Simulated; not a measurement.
# GaSb (model cell, started as layered BN type): from the cell to its phonons, part 2 of 2

Aim: the vibrations of GaSb (model cell, started as layered BN type), their spectra, and whether the structure is stable.

DFT PBEsol, scalar-relativistic, plane waves, PAW; PAW set soft_1.

So far. Step 3 (Tight relaxation): The forces vanish by symmetry and the pressure is 0.000 GPa, within the tolerances set. The cell now holds 27.77 Å³/atom. The relaxed cell has a = 4.716, c = 5.766 Å (conventional setting).

The structure was built from a prototype and need not be the compound's stable phase.

### 4. Modes at Γ

The zone centre comes first: it holds the modes that light can see, as far as symmetry allows. No field response is asked, since the mesh shows no gap.

The input, input.yaml:

```yaml
crystal:
  lattice:
    - [4.7160150882, -2.9768e-06, 0.0]
    - [-2.3580049661, 4.0841903594, 0.0]
    - [0.0, 0.0, 5.7660595126]
  atoms:
    - { symbol: Ga, position: [0.3333333333, 0.6666666667, 0.25] }
    - { symbol: Ga, position: [0.6666666667, 0.3333333333, 0.75] }
    - { symbol: Sb, position: [0.6666666667, 0.3333333333, 0.25] }
    - { symbol: Sb, position: [0.3333333333, 0.6666666667, 0.75] }
kpoints:
  mp_grid: { grid: [12, 12, 6] }
hamiltonian:
  xc: pbesol
  pseudopotentials: { kind: paw, paw: { folder: soft_1 }, xc_functional: pbe }
scf:
  occupations: { method: methfessel_paxton, width: 0.2 }
output:
  eigenvalues: true
phonons:
  method: dfpt
```

Launch:

```bash
dft run input.yaml --threads 4 --pin off --max-ram 10240MiB --backend cpu --events-out ev --progress --plain --runs-dir out
```

Numbers of over 12 decimals in the logs are rounded to 6 here.

What it wrote:

```text
[...]
Crystal: 4 atoms, lattice volume = 111.061 Å³
Basis set: ecut = 420 eV, 2173 PW (Γ), exchange–correlation on 64×64×80 points (8 copies of the dense FFT grid, shifted against one another)
Bands: 34, of which v1, the nominal top of the filled ones, is band 28 counted from 1 (27 counted from 0)
Symmetry: 24 space group operations
k-points: 242 of 864 (irreducible under 2 space group operations, time reversal used)
[...]
SCF iter   1: F=—  HF=-20302.407945 eV  |F-HF|=—  |Δ(HF+E_count)|=         —  Δρ=2.55e-2  dr2=5.64e-1  ethr=3.10e-3  ⟨swp⟩=6.0  Hψ=34409  notcnv=0
[...]
SCF iter  10: F=-20302.256422 eV  HF=-20302.256422 eV  |F-HF|=1.09e-11  |Δ(HF+E_count)|=    0.00e0  S|Δr|=    0.00e0  Δρ=2.83e-8  dr2=4.34e-13  ethr=1.00e-12  ⟨swp⟩=11.1  Hψ=45683  notcnv=0
SCF 1 converged in 10 iterations: F = -20302.256422 eV  dr2 = 4.34e-13
[...]
DFPT response loops at Γ: preconditioner auto → Kerker (q_TF=auto, 2.434 Å⁻¹) (partly filled bands, converged f_vac=0.098); β = 1.00, the filter's whole step (`scf.mixing.beta` (0.50) is not read by the response loops under this deck's `scf.mixing.preconditioner`; to damp them name `kerker` or `kerker_dos`, under which they read `scf.mixing.beta`, and type it under 1.00, their step now; both keys bind the ground state too); Broyden in place of MSR1
SCF converged after 10 iterations
[...]
Free energy (F): -20302.256422 eV
[...]
Internal energy: -20302.253665 eV  (E = F + TS)
E sigma→0 (E₀):  -20302.255732 eV
Entropy (-TS):   -0.002756 eV (-0.689 meV/atom)
Fermi energy:    7.868990 eV
[...]
--- Band table (eV; the first three rows and the last of 242) ---
  k-point 0: bands = [... 24 lower, 5.5556, 5.5556, 7.8806, 7.8806, 7.8966, 8.1753, 9.8914, 9.8914, ... 2 higher]
  k-point 1: bands = [... 24 lower, 5.6715, 5.6715, 6.6158, 7.6694, 7.6694, 9.6978, 9.9342, 9.9342, ... 2 higher]
  k-point 2: bands = [... 24 lower, 6.0079, 6.0079, 6.0366, 7.1391, 7.1391, 10.1855, 10.1855, 10.2025, ... 2 higher]
  k-point 241: bands = [... 24 lower, 4.8164, 4.8164, 8.4984, 8.4984, 9.9487, 9.9487, 11.3367, 11.3367, ... 2 higher]
--- Phonons (Γ-DFPT): 4 representative perturbations + reference, on 242 of 864 k-points (Σ response iterations 12) ---
  k mesh reduced under 2 symmetry operations, with k and −k counted as one. Each operation leaves every solved perturbation unchanged. A smaller set is not used because it would not reduce the number of displacements times k-points to solve
  ASR residual: 7.627e-5 → 0.000e0 eV/Å²; symmetrization residual: 1.968e-4 eV/Å²
  ASR residual per site (eV/Å²): 7.63e-5 7.63e-5 6.61e-5 6.61e-5
  Γ frequencies (cm⁻¹): 0.00 0.00 0.00 29.72 29.72 45.79 102.49 103.81 180.36 180.36 184.06 184.06
  non-analytic LO–TO correction: not included (Born effective charges unavailable; polar crystals: no LO–TO splitting at Γ)
```

Run time: 100 s. Hardware: 4 threads of Arm Neoverse V2, shared host; peak memory 2.8 GiB.

This step gave:

* sum-rule residual before enforcement: 7.63e-5 eV/Å²
* point group: 6/mmm
* highest optical mode at the zone centre (no LO-TO term): 184.1 cm⁻¹
* lowest optical zone-centre mode: 29.72 cm⁻¹

Patterns of degenerate modes are one choice out of their space. Modes at Γ, with each element's share of the kinetic energy:

| mode | frequency (cm⁻¹) | symmetry | Ga % | Sb % |
| --- | --- | --- | --- | --- |
| 1 | 0.0 | acoustic | 36 | 64 |
| 2 | 0.0 | acoustic | 36 | 64 |
| 3 | 0.0 | acoustic | 36 | 64 |
| 4 | 29.7 | E2g | 42 | 58 |
| 5 | 29.7 | E2g | 42 | 58 |
| 6 | 45.8 | B1g | 48 | 52 |
| 7 | 102.5 | B1g | 52 | 48 |
| 8 | 103.8 | A2u | 64 | 36 |
| 9 | 180.4 | E1u | 64 | 36 |
| 10 | 180.4 | E1u | 64 | 36 |
| 11 | 184.1 | E2g | 58 | 42 |
| 12 | 184.1 | E2g | 58 | 42 |

Displacements in mode 5 (29.7 cm⁻¹), the largest set to 1:
```
Ga1  0.47 -1.00  0.00
Ga2 -0.47  1.00  0.00
Sb3  0.42 -0.89  0.00
Sb4 -0.42  0.89  0.00
```

Displacements in mode 8 (103.8 cm⁻¹), the largest set to 1:
```
Ga1  0.00  0.00  1.00
Ga2  0.00  0.00  1.00
Sb3  0.00  0.00 -0.57
Sb4  0.00  0.00 -0.57
```

Before it was imposed, the acoustic sum rule was missed by 7.6e-5 eV/Å². Small misses are needed for a sound result but don't prove that mesh and cutoff are converged. The lowest optical mode is real, 29.7 cm⁻¹.

### 5. The dispersion

Stability and thermal properties need the whole zone. Linear response on a 3×3×2 q mesh gives force constants as far as a supercell of that size would.

input.yaml, as its differences from that of step 4:

```diff
@@ -21 +21,9 @@
   method: dfpt
+  qmesh: [3, 3, 2]
+  temperatures: { t_max: 1000, t_step: 50 }
+  qpath:
+    path:
+      - [[0.0, 0.0, 0.0], [0.5, 0.0, 0.0], [0.33333333, 0.33333333, 0.0], [0.0, 0.0, 0.0], [0.0, 0.0, 0.5], [0.5, 0.0, 0.5], [0.33333333, 0.33333333, 0.5], [0.0, 0.0, 0.5]]
+      - [[0.5, 0.0, 0.5], [0.5, 0.0, 0.0]]
+      - [[0.33333333, 0.33333333, 0.5], [0.33333333, 0.33333333, 0.0]]
+    npoints: 10
```

What it wrote:

```text
Warning: phonons: the dynamical matrix that this run interpolates holds no multipole term above the dipole-dipole one, and a site of this crystal is no centre of inversion, so its interpolated transverse optical and acoustic branches and sound speeds can stay off near Gamma, and the density of states and the thermodynamics with them. What a run solves at a wave vector of phonons.qpoints, Gamma apart, where the deck admits one, is free of this, and under fd what a larger phonons.supercell samples
[...]
Crystal: 4 atoms, lattice volume = 111.061 Å³
Basis set: ecut = 420 eV, 2173 PW (Γ), exchange–correlation on 64×64×80 points (8 copies of the dense FFT grid, shifted against one another)
Bands: 34, of which v1, the nominal top of the filled ones, is band 28 counted from 1 (27 counted from 0)
Symmetry: 24 space group operations
k-points: 76 of 864
[...]
SCF iter   1: F=—  HF=-20302.408282 eV  |F-HF|=—  |Δ(HF+E_count)|=         —  Δρ=2.55e-2  dr2=5.64e-1  ethr=3.10e-3  ⟨swp⟩=6.0  Hψ=10733  notcnv=0
[...]
SCF iter  10: F=-20302.256422 eV  HF=-20302.256422 eV  |F-HF|=3.64e-12  |Δ(HF+E_count)|=  2.91e-11  S|Δr|=    0.00e0  Δρ=3.47e-8  dr2=6.94e-13  ethr=1.00e-12  ⟨swp⟩=10.9  Hψ=14678  notcnv=0
SCF 1 converged in 10 iterations: F = -20302.256422 eV  dr2 = 6.94e-13
[...]
SCF iter   6: F=-20302.256422 eV  HF=-20302.256422 eV  |F-HF|=0.00e0  |Δ(HF+E_count)|=  1.46e-11  S|Δr|=    0.00e0  Δρ=1.21e-7  dr2=7.63e-12  ethr=1.00e-12  ⟨swp⟩=2.1  Hψ=6352  notcnv=0
SCF 2 converged in 6 iterations: F = -20302.256422 eV  dr2 = 7.63e-12
phonons: the bands overlap, so this run is a metal and interpolates without the dipole-dipole term. If the crystal is really an insulator or semiconductor, its LO-TO splitting is missing
NSCF: frozen V_eff on 76 k-points
[...]
DFPT response loops at q = (0, 0, 0) (fractional): preconditioner auto → Kerker (q_TF=auto, 2.434 Å⁻¹) (partly filled bands, converged f_vac=0.098); β = 1.00, the filter's whole step (`scf.mixing.beta` (0.50) is not read by the response loops under this deck's `scf.mixing.preconditioner`; to damp them name `kerker` or `kerker_dos`, under which they read `scf.mixing.beta`, and type it under 1.00, their step now; both keys bind the ground state too); Broyden in place of MSR1
[...]
SCF converged after 10 iterations
[...]
Free energy (F): -20302.256422 eV
[...]
Internal energy: -20302.253665 eV  (E = F + TS)
E sigma→0 (E₀):  -20302.255732 eV
Entropy (-TS):   -0.002756 eV (-0.689 meV/atom)
Fermi energy:    7.868990 eV
[...]
--- Band table (eV; the first three rows and the last of 76) ---
  k-point 0: bands = [... 24 lower, 5.5556, 5.5556, 7.8806, 7.8806, 7.8966, 8.1753, 9.8914, 9.8914, ... 2 higher]
  k-point 1: bands = [... 24 lower, 5.6715, 5.6715, 6.6158, 7.6694, 7.6694, 9.6978, 9.9342, 9.9342, ... 2 higher]
  k-point 2: bands = [... 24 lower, 6.0079, 6.0079, 6.0366, 7.1391, 7.1391, 10.1855, 10.1855, 10.2025, ... 2 higher]
  k-point 75: bands = [... 24 lower, 4.4979, 4.4979, 8.8064, 8.8064, 10.4472, 10.4472, 11.3485, 11.3485, ... 2 higher]
--- Phonons (Γ-DFPT): 4 representative perturbations + reference (Σ response iterations 12) ---
  ASR residual: 8.091e-5 → 0.000e0 eV/Å²; symmetrization residual: 1.348e-5 eV/Å²
  ASR residual per site (eV/Å²): 7.96e-5 7.96e-5 8.09e-5 8.09e-5
[...]
--- Phonons (arbitrary-q DFPT): 6 irreducible q on the 3×3×2 mesh ---
  q = [0.0000, 0.0000, 0.0000] (star 1, of the zone-centre solve; hermiticity 4.54e-6, symmetrization 6.01e-7): -0.00 0.00 0.00 29.72 29.72 45.79 102.49 103.81 180.36 180.36 184.06 184.06
  q = [0.0000, 0.0000, -0.5000] (star 1, 4 solved perturbations in 744 linear systems a pass and spin channel, the states on 296 of 864 k-point pairs; hermiticity 2.31e-6, symmetrization 8.52e-7): 22.07 22.07 22.07 22.07 75.49 75.49 112.80 112.80 184.51 184.51 184.51 184.51
[...]
sum rule: each row above includes the acoustic sum rule's correction from the zone centre's row sums; it moved no ω² by more than (0.56 cm⁻¹)²
  mesh force constants: q→R imaginary residual 0.00e0; ASR residual 8.091e-5 → 0.000e0 eV/Å²; symmetrization residual 6.217e-15 eV/Å²
  interpolated dispersion: 93 rows × 12 modes
  density of states and harmonic sums: on the 15×15×12 q-mesh, interpolated from the force constants of a 3×3×2 supercell (no non-analytic term)
  largest difference from the sums on the solved wave vectors: F 4.33e-2 eV, S 5.76e-5 and C_V 1.43e-5 eV/K
  zero-point energy: 0.073609 eV/cell   skipped modes (ω ≤ 0): 3   left out of the sums: 9.26e-5 of the cell's modes: C_V's classical limit lies that fraction below 3 k_B per atom; for a crystal, a wire or a layer, F and S can be off by more, and a phonons.interpolated_qmesh denser along its periods is the remedy for the sampling
```

Elapsed: 15 min, on 4 threads; peak memory 5 GiB; 60 min of CPU time.

Numbers from this step:

```yaml
sum_rule_residual_before_enforcement: 8.09e-5 eV/Å²
lowest_frequency_on_the_path: 0 cm⁻¹
highest_frequency_on_the_path_or_at_a_solved_wavevector: 184.8 cm⁻¹
mean_frequency: 98.9 cm⁻¹
debye_temperature_second_moment: 210 K
logarithmic_mean_frequency: 80.4 cm⁻¹
lowest_mode_on_the_q_mesh_acoustic_modes_at_gamma_apart: 12.87 cm⁻¹
zero_point_energy_per_atom: 18.4 meV
heat_capacity_at_300_k: 24.34 J/(mol atoms K)
vibrational_entropy_at_300_k: 49.03 J/(mol atoms K)
edges_of_the_widest_gap_between_branches_on_path_and_mesh: 120.2, 142.4 cm⁻¹
```

Frequencies (cm⁻¹) solved at each irreducible wavevector; negative means imaginary. Frequencies by wavevector, by row:

| q in reciprocal lattice units | star | mode 1 | mode 2 | mode 3 | mode 4 | mode 10 | mode 11 | mode 12 |
| --- | --- | --- | --- | --- | --- | --- | --- | --- |
| 0 0 0 | 1 | 0 | 0 | 0 | 29.7 | 180.4 | 184.1 | 184.1 |
| 0 0 -0.5 | 1 | 22.1 | 22.1 | 22.1 | 22.1 | 184.5 | 184.5 | 184.5 |
| 0 0.3333 0 | 6 | 12.9 | 32.7 | 34.6 | 49.8 | 166.7 | 168.3 | 177 |
| 0 0.3333 -0.5 | 6 | 25.1 | 25.1 | 50 | 50 | 162.3 | 172.9 | 172.9 |
| 0.3333 0.3333 0 | 2 | 31.2 | 47.5 | 47.5 | 52.8 | 146.8 | 165.1 | 179.4 |
| 0.3333 0.3333 -0.5 | 2 | 44.1 | 44.1 | 49.9 | 49.9 | 143.6 | 173.8 | 173.8 |

Interpolated from a 3×3×2 q mesh. Phonon branches along the path, in cm⁻¹:

| point | branch 1 | branch 2 | branch 3 | branch 4 | branch 9 | branch 10 | branch 11 | branch 12 |
| --- | --- | --- | --- | --- | --- | --- | --- | --- |
| Γ | 0 | 0 | 0 | 30 | 180 | 180 | 184 | 184 |
| halfway | 12 | 24 | 39 | 49 | 163 | 170 | 176 | 179 |
| M | 12 | 20 | 43 | 48 | 142 | 153 | 165 | 176 |
| halfway | 23 | 36 | 44 | 49 | 143 | 152 | 165 | 178 |
| K | 31 | 48 | 48 | 53 | 147 | 147 | 165 | 179 |
| halfway | 17 | 28 | 39 | 50 | 158 | 168 | 172 | 179 |
| Γ | 0 | 0 | 0 | 30 | 180 | 180 | 184 | 184 |
| halfway | 12 | 12 | 28 | 28 | 182 | 182 | 185 | 185 |
| A | 22 | 22 | 22 | 22 | 184 | 184 | 184 | 184 |
| halfway | 27 | 27 | 49 | 49 | 171 | 171 | 176 | 176 |
| L | 18 | 18 | 50 | 50 | 148 | 148 | 171 | 171 |
| halfway | 32 | 32 | 51 | 51 | 146 | 146 | 172 | 172 |
| H | 44 | 44 | 50 | 50 | 144 | 144 | 174 | 174 |
| halfway | 30 | 30 | 51 | 51 | 167 | 167 | 175 | 175 |
| A | 22 | 22 | 22 | 22 | 184 | 184 | 184 | 184 |
| jump to L | 18 | 18 | 50 | 50 | 148 | 148 | 171 | 171 |
| halfway | 14 | 20 | 46 | 51 | 143 | 152 | 167 | 174 |
| M | 12 | 20 | 43 | 48 | 142 | 153 | 165 | 176 |
| jump to H | 44 | 44 | 50 | 50 | 144 | 144 | 174 | 174 |
| halfway | 39 | 47 | 47 | 53 | 145 | 145 | 168 | 178 |
| K | 31 | 48 | 48 | 53 | 147 | 147 | 165 | 179 |

Tetrahedra on a 15×15×12 mesh, mean over bins of 2 cm-1. Interpolated from a 3×3×2 q mesh. The phonon density of states by wavenumber; read off at these points:

wavenumber (cm⁻¹), phonon density of states (1/cm⁻¹/cell) and a bar:
```
      1.0      0.000 
      7.0      0.005 #
     13.0      0.034 ####
     21.0      0.071 ########
     27.0      0.087 ##########
     33.0      0.112 ############
     39.0      0.076 ########
     45.0      0.083 #########
     49.0      0.270 ##############################
     51.0      0.231 ##########################
     59.0      0.017 ##
     65.0      0.025 ###
     71.0      0.036 ####
     77.0      0.034 ####
     83.0      0.042 #####
     89.0      0.052 ######
     97.0      0.104 ############
    103.0      0.119 #############
    109.0      0.103 ###########
    111.0      0.137 ###############
    115.0      0.055 ######
    121.0      0.000 
    127.0      0.000 
    135.0      0.000 
    141.0      0.000 
    145.0      0.080 #########
    147.0      0.059 #######
    153.0      0.068 ########
    159.0      0.046 #####
    165.0      0.109 ############
    173.0      0.143 ################
    177.0      0.229 #########################
    179.0      0.143 ################
    185.0      0.009 #
```

The partial phonon density of states has structure finer than the step of the table below, so its rows give means over 10 cm⁻¹, whole bins alone (the curve runs from -10 to 200 cm⁻¹). Peaks (cm⁻¹: height): Ga 33.7: 0.0398, 49.5: 0.0624, 95.9: 0.0776, 144.8: 0.0698, 176.6: 0.111; Sb 33.7: 0.0678, 49.5: 0.153, 103.8: 0.0548, 176.6: 0.0751.

Phonopy on the run's constants, 13x13x11 mesh, Gaussian sigma 2.0 cm-1. Interpolated from a 3×3×2 q mesh. Table of partial phonon density of states by wavenumber; means over each step; values in 1/cm⁻¹/cell:

| wavenumber (cm⁻¹) | Ga | Sb |
| --- | --- | --- |
| 0 | 3.6e-4 | 6.2e-4 |
| 10 | 0.00707 | 0.0118 |
| 20 | 0.0248 | 0.0401 |
| 30 | 0.0356 | 0.0594 |
| 40 | 0.0275 | 0.0529 |
| 50 | 0.0424 | 0.108 |
| 60 | 0.00698 | 0.0147 |
| 70 | 0.00928 | 0.0257 |
| 80 | 0.00974 | 0.0294 |
| 90 | 0.0275 | 0.0391 |
| 100 | 0.0651 | 0.0438 |
| 110 | 0.0549 | 0.0441 |
| 120 | 0.0102 | 0.00890 |
| 130 | 6.7e-6 | 5.8e-6 |
| 140 | 0.0233 | 5.9e-4 |
| 150 | 0.0562 | 0.00647 |
| 160 | 0.0412 | 0.0144 |
| 170 | 0.0851 | 0.0513 |
| 180 | 0.0705 | 0.0471 |
| 190 | 0.00236 | 0.00154 |

Harmonic thermodynamic functions per atom, from the density of states. Interpolated from a 3×3×2 q mesh. Thermodynamic functions, by row:

| T (K) | F_vib (meV/atom) | S (J/mol-atom/K) | C_V (J/mol-atom/K) |
| --- | --- | --- | --- |
| 0 | 18.4 | 0 | 0 |
| 50 | 15.87 | 11.72 | 13.86 |
| 100 | 6.5 | 23.8 | 20.5 |
| 200 | -26.92 | 39.28 | 23.64 |
| 300 | -73 | 49.03 | 24.34 |
| 400 | -127.6 | 56.07 | 24.6 |
| 500 | -188.7 | 61.57 | 24.72 |
| 600 | -254.9 | 66.09 | 24.79 |
| 700 | -325.4 | 69.91 | 24.83 |
| 800 | -399.7 | 73.23 | 24.86 |
| 900 | -477.1 | 76.16 | 24.87 |
| 1000 | -557.4 | 78.78 | 24.89 |

Harmonic mean-square displacement, third of the trace. Interpolated from a 3×3×2 q mesh. Mean square displacements, by row:

| T (K) | Ga1 U_eq (Å²) | Ga2 U_eq (Å²) | Sb3 U_eq (Å²) | Sb4 U_eq (Å²) |
| --- | --- | --- | --- | --- |
| 0 | 0.00333 | 0.00333 | 0.00269 | 0.00269 |
| 100 | 0.01397 | 0.01397 | 0.01309 | 0.01309 |
| 300 | 0.04044 | 0.04044 | 0.0384 | 0.0384 |
| 600 | 0.0806 | 0.0806 | 0.07664 | 0.07664 |

Symmetry leaves 6 wavevectors to solve. The lowest mode among them, the acoustic zeros apart, lies at q = (0, 0.333, 0) and is real, 12.9 cm⁻¹.

### 6. Another isotope, element Ga, natural mass 69.723 amu

An isotope changes the mass and not the force constants, so no new electronic calculation is needed; the shifts show which modes move this element.

The same force constants with the mass of Ga changed from 69.723 to 70.925 u (phonopy, no LO-TO term). Both lists are sorted by frequency; levels can cross, so a row need not hold one and the same mode. Modes under 3 cm⁻¹ are left out. Isotope shifts, by row, the first 40 of 45 rows:

| q | rank | natural mass (cm⁻¹) | changed mass (cm⁻¹) |
| --- | --- | --- | --- |
| 0 0 0 | 4 | 29.72 | 29.62 |
| 0 0 0 | 5 | 29.72 | 29.62 |
| 0 0 0 | 6 | 45.79 | 45.6 |
| 0 0 0 | 7 | 102.5 | 102 |
| 0 0 0 | 8 | 103.8 | 103.2 |
| 0 0 0 | 9 | 180.4 | 179.4 |
| 0 0 0 | 10 | 180.4 | 179.4 |
| 0 0 0 | 11 | 184.1 | 183.2 |
| 0 0 0 | 12 | 184.1 | 183.2 |
| 0 0 -0.5 | 1 | 22.07 | 22 |
| 0 0 -0.5 | 2 | 22.07 | 22 |
| 0 0 -0.5 | 3 | 22.07 | 22 |
| 0 0 -0.5 | 4 | 22.07 | 22 |
| 0 0 -0.5 | 5 | 75.49 | 75.41 |
| 0 0 -0.5 | 6 | 75.49 | 75.41 |
| 0 0 -0.5 | 7 | 112.8 | 112 |
| 0 0 -0.5 | 8 | 112.8 | 112 |
| 0 0 -0.5 | 9 | 184.5 | 183.5 |
| 0 0 -0.5 | 10 | 184.5 | 183.5 |
| 0 0 -0.5 | 11 | 184.5 | 183.5 |
| 0 0 -0.5 | 12 | 184.5 | 183.5 |
| 0 0.3333 0 | 1 | 12.87 | 12.83 |
| 0 0.3333 0 | 2 | 32.71 | 32.61 |
| 0 0.3333 0 | 3 | 34.57 | 34.44 |
| 0 0.3333 0 | 4 | 49.76 | 49.54 |
| 0 0.3333 0 | 5 | 68.2 | 68.07 |
| 0 0.3333 0 | 6 | 85.03 | 84.83 |
| 0 0.3333 0 | 7 | 101.7 | 101.2 |
| 0 0.3333 0 | 8 | 112.9 | 112.4 |
| 0 0.3333 0 | 9 | 153 | 152 |
| 0 0.3333 0 | 10 | 166.7 | 165.8 |
| 0 0.3333 0 | 11 | 168.3 | 167.3 |
| 0 0.3333 0 | 12 | 177 | 176.2 |
| 0 0.3333 -0.5 | 1 | 25.06 | 24.98 |
| 0 0.3333 -0.5 | 2 | 25.06 | 24.98 |
| 0 0.3333 -0.5 | 3 | 49.98 | 49.94 |
| 0 0.3333 -0.5 | 4 | 49.98 | 49.94 |
| 0 0.3333 -0.5 | 5 | 84.57 | 84.28 |
| 0 0.3333 -0.5 | 6 | 84.57 | 84.28 |
| 0 0.3333 -0.5 | 7 | 102.7 | 102 |

A mode of this element alone would shift by -0.85 %. The highest zone-centre frequency without the field goes from 184.1 to 183.2 cm⁻¹ (-0.5 %). The product of the frequency ratios over all optical modes at Γ is 0.959; the product rule, (m/m′)^(3k/2) (M′/M)^(3/2) with k = 2 such atoms and M the mass of the cell, gives 0.959.

### 7. Another isotope, element Sb, natural mass 121.76 amu

The same for Sb, from 121.76 to 122.90 u.

A mode of this element alone would shift by -0.47 %. The highest zone-centre frequency without the field goes from 184.1 to 183.7 cm⁻¹ (-0.2 %). The product of the frequency ratios over all optical modes at Γ is 0.981; the product rule, (m/m′)^(3k/2) (M′/M)^(3/2) with k = 2 such atoms and M the mass of the cell, gives 0.981.

### 8. Summary of results

```json
{
  "space group after relaxation (within 0.01 Å)": "P6_3/mmc",
  "volume per atom": "27.8 Å³",
  "electronic character": "no gap on this mesh",
  "highest optical mode at the zone centre (no LO-TO term)": "184 cm⁻¹",
  "lowest optical zone-centre mode": "29.7 cm⁻¹",
  "lowest mode on the q mesh (acoustic modes at Γ apart)": "12.9 cm⁻¹",
  "highest frequency on the path or at a solved wavevector": "185 cm⁻¹",
  "zero-point energy per atom": "18.4 meV",
  "heat capacity at 300 K": "24.3 J/(mol atoms K)",
  "vibrational entropy at 300 K": "49.0 J/(mol atoms K)",
  "Debye temperature (second moment)": "210 K",
  "imaginary modes on the 3×3×2 q mesh": "none"
}
```

The structure is a minimum as far as tested: no mode is imaginary at the 6 irreducible wavevectors of the 3×3×2 mesh, and the softest away from the acoustic zeros lies at 13 cm⁻¹. The optical modes at Γ span 30 to 184 cm⁻¹. On the path and the mesh, the widest gap between branches runs from 120 to 142 cm⁻¹. With no gap, or one that is small against the smearing, the frequencies hang on the k mesh and the smearing, most of all near Kohn anomalies. Spin-orbit coupling is left out, which can matter for the heavy elements here. The PAW files were made for PBE and serve the other functionals too. The starting cell was built on a prototype and not taken from a measurement, so the phase need not exist. These are harmonic frequencies at zero temperature: anharmonic shifts, linewidths and thermal expansion are left out.

[Logs are printed without paths, hosts, clocks, repeated set-up lines and the standing remarks that a program may print on its own settings, such as how far it seeks lower states.]

[Hosts, paths, dates, database ids (printed as entryN), source tags and the programs' standing remarks are cut or masked in the printed files.]
